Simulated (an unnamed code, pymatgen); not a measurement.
# An unknown phase: cell and symmetry from its lines

Radiation: Mo Kα1 X-rays, λ = 0.7093 Å. One phase. Its formula is MnSn3S4. Its calculated density is 3.67 g/cm³.

Simulated with pymatgen: kinematic powder X-ray diffraction, neutral independent atoms without anomalous dispersion, Lorentz-polarisation factor of an unpolarised beam without monochromator; no thermal factor. The library's third form-factor coefficient of Sn was corrected from 2.118 to 2.78. Listed are lines of intensity 1 or more between 1° and 25°.

2θ in degrees (relative intensity): 6.508 (1.8), 9.209 (4.2), 11.285 (100), 13.037 (23), 14.584 (5.9), 15.985 (4.1), 18.478 (62), 19.609 (2.3), 20.682 (1.8), 21.703 (51), 22.680 (7.9), 24.525 (1.7)

Find the lattice, the cell and the symmetry.

Take 1/d² = (2 sin θ/λ)² for each line. The values are whole multiples N of one number, 0.025618 Å⁻², so the metric is cubic with N = h² + k² + l².

| 2θ (°) | 1/d² (Å⁻²) | N | hkl | a = d√N (Å) |
| --- | --- | --- | --- | --- |
| 6.508 | 0.02562 | 1 | 100 | 6.2480 |
| 9.209 | 0.05124 | 2 | 110 | 6.2477 |
| 11.285 | 0.07686 | 3 | 111 | 6.2476 |
| 13.037 | 0.10247 | 4 | 200 | 6.2480 |
| 14.584 | 0.12809 | 5 | 210 | 6.2479 |
| 15.985 | 0.15371 | 6 | 211 | 6.2478 |
| 18.478 | 0.20494 | 8 | 220 | 6.2478 |
| 19.609 | 0.23055 | 9 | 300, 221 | 6.2480 |
| 20.682 | 0.25619 | 10 | 310 | 6.2477 |
| 21.703 | 0.28180 | 11 | 311 | 6.2478 |
| 22.680 | 0.30740 | 12 | 222 | 6.2480 |
| 24.525 | 0.35865 | 14 | 321 | 6.2478 |

Cell: a = 6.2478 Å; volume 243.9 Å³.

In the true structure no condition holds for general hkl: the lattice is primitive. The space group sets no further condition on zones or rows. Absences alone leave P23, Pm-3, P432, P-43m and Pm-3m; intensities must choose among them.

Z = ρV/(1.6605 M) = 3.67 × 243.9/(1.6605 × 539.33) = 1.00, so Z = 1.

The pattern was computed from this structure, MnSn3S4, P-43m (no. 215):

| site | atom | x | y | z |
| --- | --- | --- | --- | --- |
| 3c | Sn | 1/2 | 1/2 | 0 |
| 1a | Mn | 0 | 0 | 0 |
| 4e | S | 0.7771 | 0.2229 | 0.7771 |

A made-up structure: cell and coordinates come from a PBE relaxation of a made-up starting structure.

Wall times of the underlying runs (MnSn3S4), all on 4 threads of Arm Neoverse V2, shared host:

| program | run | level | atoms | k-mesh | cutoff | wall time |
| --- | --- | --- | --- | --- | --- | --- |
| pymatgen | X-ray powder pattern | – | – | – | – | 1.2 s |
| unnamed code | cell relaxation | PBE, spin-polarised | 8 | 5×5×5 | 420 eV | 57 s |

[A formula made up here can match a known compound.]
